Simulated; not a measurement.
# Simulated STM of Co monolayer on Al(111), started ferromagnetic, part 2 of 2

Aim: Tersoff-Hamann images and vacuum spectra of Co monolayer on Al(111), started ferromagnetic.

Plane-wave DFT, PBE, built-in PAW (the session's first sound run).

So far, work function, upper face (eV): step 2 (relaxing the slab) 4.55.

**3. Band densities for the images (continued)**

Band density in the ca plane at fractional y = 0.000, with atoms of Al and Co within 0.2 Å of it.

Values in units of 1e-1 Å⁻³, 8 rows by 16 columns, each cell a mean:
```
0.1 0.1 0.1 0.1 0.1 0.1 0.1 0.1 1.8 3.9 0.1 0.0 0.0 0.0 0.0 0.0
0.1 0.1 0.1 0.1 0.1 0.1 0.1 0.1 0.1 0.2 0.1 0.0 0.0 0.0 0.0 0.0
0.1 0.1 0.1 0.1 0.1 0.1 0.1 0.1 0.2 0.3 0.1 0.0 0.0 0.0 0.0 0.0
0.1 0.1 0.1 0.1 0.1 0.1 0.1 0.1 3.2 7.7 0.1 0.0 0.0 0.0 0.0 0.0
0.1 0.1 0.1 0.1 0.1 0.1 0.1 0.1 1.9 4.1 0.1 0.0 0.0 0.0 0.0 0.0
0.1 0.1 0.1 0.1 0.1 0.1 0.1 0.1 0.1 0.2 0.1 0.0 0.0 0.0 0.0 0.0
0.1 0.1 0.1 0.1 0.1 0.1 0.1 0.1 0.3 0.4 0.1 0.0 0.0 0.0 0.0 0.0
0.1 0.1 0.1 0.1 0.1 0.1 0.1 0.1 3.3 7.9 0.1 0.0 0.0 0.0 0.0 0.0
```
Columns run along c (16.0 Å, from fractional 0.32 to 0.92 of the cell), rows up along a (5.7 Å). Atoms in or near the plane, at fractional coordinates: Al at (0.41, 0.00), Al at (0.41, 0.50), Co at (0.65, 0.00), Co at (0.65, 0.50).

By hand: a state at energy E under a flat barrier decays with κ = 0.512 √(barrier in eV) Å⁻¹. For the window at +0.05 V the mean barrier is 4.54 − (+0.03) = 4.51 eV, so κ = 1.09 Å⁻¹ for states at the zone centre; the fit gives 1.17 Å⁻¹. It is larger, as for states with momentum along the surface, which decay faster.

Over the biases and setpoints the corrugation runs from 0.0093 to 0.17 Å.

**4. A changed input**

A run with a changed input: it repeats the earlier run that gave the images with kpoints.mp_grid.grid from [12, 24, 1] to [3, 6, 1]; its output block differs too.

File input.yaml:

```yaml
crystal:
  lattice:
    - [5.7275649276, 0.0, 0.0]
    - [1.4318912319, 2.4801083646, 0.0]
    - [0.0, 0.0, 26.3530743609]
  atoms:
    - { symbol: Al, position: [0.33333333, 0.66666667, 0.3225430128] }
    - { symbol: Al, position: [0.83333333, 0.66666667, 0.3225430128] }
    - { symbol: Al, position: [0.0, 0.0, 0.4112715064] }
    - { symbol: Al, position: [0.5, 0.0, 0.4112715064] }
    - { symbol: Al, position: [0.1668529346, 0.3342489071, 0.4982675343] }
    - { symbol: Al, position: [0.6668529346, 0.3342489071, 0.4982675343] }
    - { symbol: Al, position: [0.3341473211, 0.6670969423, 0.5870317834] }
    - { symbol: Al, position: [0.8341473211, 0.6670969423, 0.5870317834] }
    - { symbol: Co, position: [0.0009718135, 0.0001958248, 0.6532648246], spin: 3.0 }
    - { symbol: Co, position: [0.5009718135, 0.0001958248, 0.6532648246], spin: 3.0 }
magnetization:
  spin_polarized: true
kpoints:
  mp_grid: { grid: [3, 6, 1] }
hamiltonian:
  xc: pbe
scf:
  occupations: { method: fermi_dirac, width: 0.05 }
  convergence: { dr2_threshold: 1.0e-09 }
  n_extra_bands: 22
efield:
  axis: 3
  dipole_correction: true
  ramp_position: 0.97
  ramp_width: 0.06
output:
  band_densities: [{ e_range: [-0.4, 0] }, { e_range: [0, 0.4] }]
  write_potential: true
  write_density: true
  volumetric_format: npy
```

Command:

```
$ dft run input.yaml --threads 2 --pin off --max-ram 3072MiB --backend cpu --events-out ev --progress --plain --runs-dir out
```

The job ended after 65 s (2 threads of Arm Neoverse N1, shared host; peak memory 0.81 GiB).

| quantity | this run | earlier run | difference |
| --- | --- | --- | --- |
| work function, upper face (eV) | 4.440 | 4.538 | -0.098 |
| work function, lower face (eV) | 3.852 | 3.973 | -0.12 |
| dipole along the normal (e·Å) | -0.04620 | -0.04437 | -0.0018 |
| total moment (μB) | 2.087 | 2.300 | -0.21 |
| decay constant at -0.4 V (Å⁻¹) | 1.086 | 1.137 | -0.051 |
| corrugation at -0.4 V, setpoint from 2.5 Å (Å) | 0.08347 | 0.04882 | 0.035 |
| corrugation at -0.4 V, setpoint from 2.5 Å, polarised tip (Å) | 0.1837 | 0.05076 | 0.13 |
| decay constant at +0.4 V (Å⁻¹) | 1.033 | 1.106 | -0.073 |
| corrugation at +0.4 V, setpoint from 2.5 Å (Å) | 0.1099 | 0.1390 | -0.029 |

What moves beyond 0.01 in its unit (for the dipole 0.5 % and 5e-5 e·Å, for corrugations under 0.1 Å a tenth of their size): corrugation at -0.4 V, setpoint from 2.5 Å, polarised tip (+0.133 Å), work function, lower face (-0.121 eV), total moment (-0.214 μB), work function, upper face (-0.0975 eV) and dipole along the normal (-0.00183 e·Å), among others.

The change shows in the results, which are not taken further.

**5. Varying the input**

An input spoilt on purpose, to show how the run answers: it repeats the earlier run that gave the images with crystal.atoms[0].symbol from Al to ALx, and scf.max_iter set to 60; its output block differs too.

input.yaml: that of step 4 with these lines changed.

```diff
@@ -6,3 +6,3 @@
   atoms:
-    - { symbol: Al, position: [0.33333333, 0.66666667, 0.3225430128] }
+    - { symbol: ALx, position: [0.33333333, 0.66666667, 0.3225430128] }
     - { symbol: Al, position: [0.83333333, 0.66666667, 0.3225430128] }
@@ -19,3 +19,3 @@
 kpoints:
-  mp_grid: { grid: [3, 6, 1] }
+  mp_grid: { grid: [12, 24, 1] }
 hamiltonian:
@@ -26,2 +26,3 @@
   n_extra_bands: 22
+  max_iter: 60
 efield:
```

Run time: 0.04 s. Hardware: 2 threads; peak memory 0.02 GiB.

The input was rejected at the start.

The program's message: “Error: YAML parse error: error: line 7 column 17: `ALx` is not an element symbol (H … Og, case-exact)”

The fault put into the input: an unknown element.

**6. Summary of results**

* work function: 4.54 eV
* filled states, sample bias -0.05 V, setpoint the mean density at 2.5 Å: corrugation 0.17 Å, highest over Co
* filled states, sample bias -0.05 V, setpoint the mean density at 4 Å: corrugation 0.024 Å, highest over Co
* filled states, sample bias -0.4 V, setpoint the mean density at 2.5 Å: corrugation 0.049 Å, highest over Al
* filled states, sample bias -0.4 V, setpoint the mean density at 4 Å: corrugation 0.014 Å, highest over Al
* filled states, sample bias -1.2 V, setpoint the mean density at 2.5 Å: corrugation 0.013 Å, highest over Al
* filled states, sample bias -1.2 V, setpoint the mean density at 4 Å: corrugation 0.012 Å, highest over Al
* empty states, sample bias +0.05 V, setpoint the mean density at 2.5 Å: corrugation 0.071 Å, highest over Co
* empty states, sample bias +0.05 V, setpoint the mean density at 4 Å: corrugation 0.0093 Å, too flat to name a site
* empty states, sample bias +0.4 V, setpoint the mean density at 2.5 Å: corrugation 0.14 Å, highest over Co
* empty states, sample bias +0.4 V, setpoint the mean density at 4 Å: corrugation 0.018 Å, highest over Co
* empty states, sample bias +1.2 V, setpoint the mean density at 2.5 Å: corrugation 0.12 Å, highest over Co
* empty states, sample bias +1.2 V, setpoint the mean density at 4 Å: corrugation 0.013 Å, highest over Co

In words: The bright spots lie over Co or, by bias and height, over Al in the filled states and over Co in the empty states, with corrugations from 0.0093 to 0.17 Å. Between 3 and 5 Å the density falls as exp(−2κz) with κ from 1.00 to 1.19 Å⁻¹, so the current drops by a factor of 7.5 to 11 per ångström. A spin-polarised tip changes the corrugation; over all biases run the largest change is from 0.17 to 0.11 Å. Windows of 0.1 eV or less hold few states of the mesh, so their images are sensitive to sampling. The Tersoff-Hamann model takes an s-wave tip and leaves out forces between tip and sample. Images nearer than 3 Å are at the edge of what it can describe. The in-plane cell was held at the value typed in, not relaxed. The magnetic order is the one reached from the typed start; other orders were not compared.

[Logs are printed without paths, hosts, clocks, repeated set-up lines and the standing remarks that a program may print on its own settings, such as how far it seeks lower states.]

[Hosts, paths, dates, database ids (printed as entryN), source tags and the programs' standing remarks are cut or masked in the printed files.]
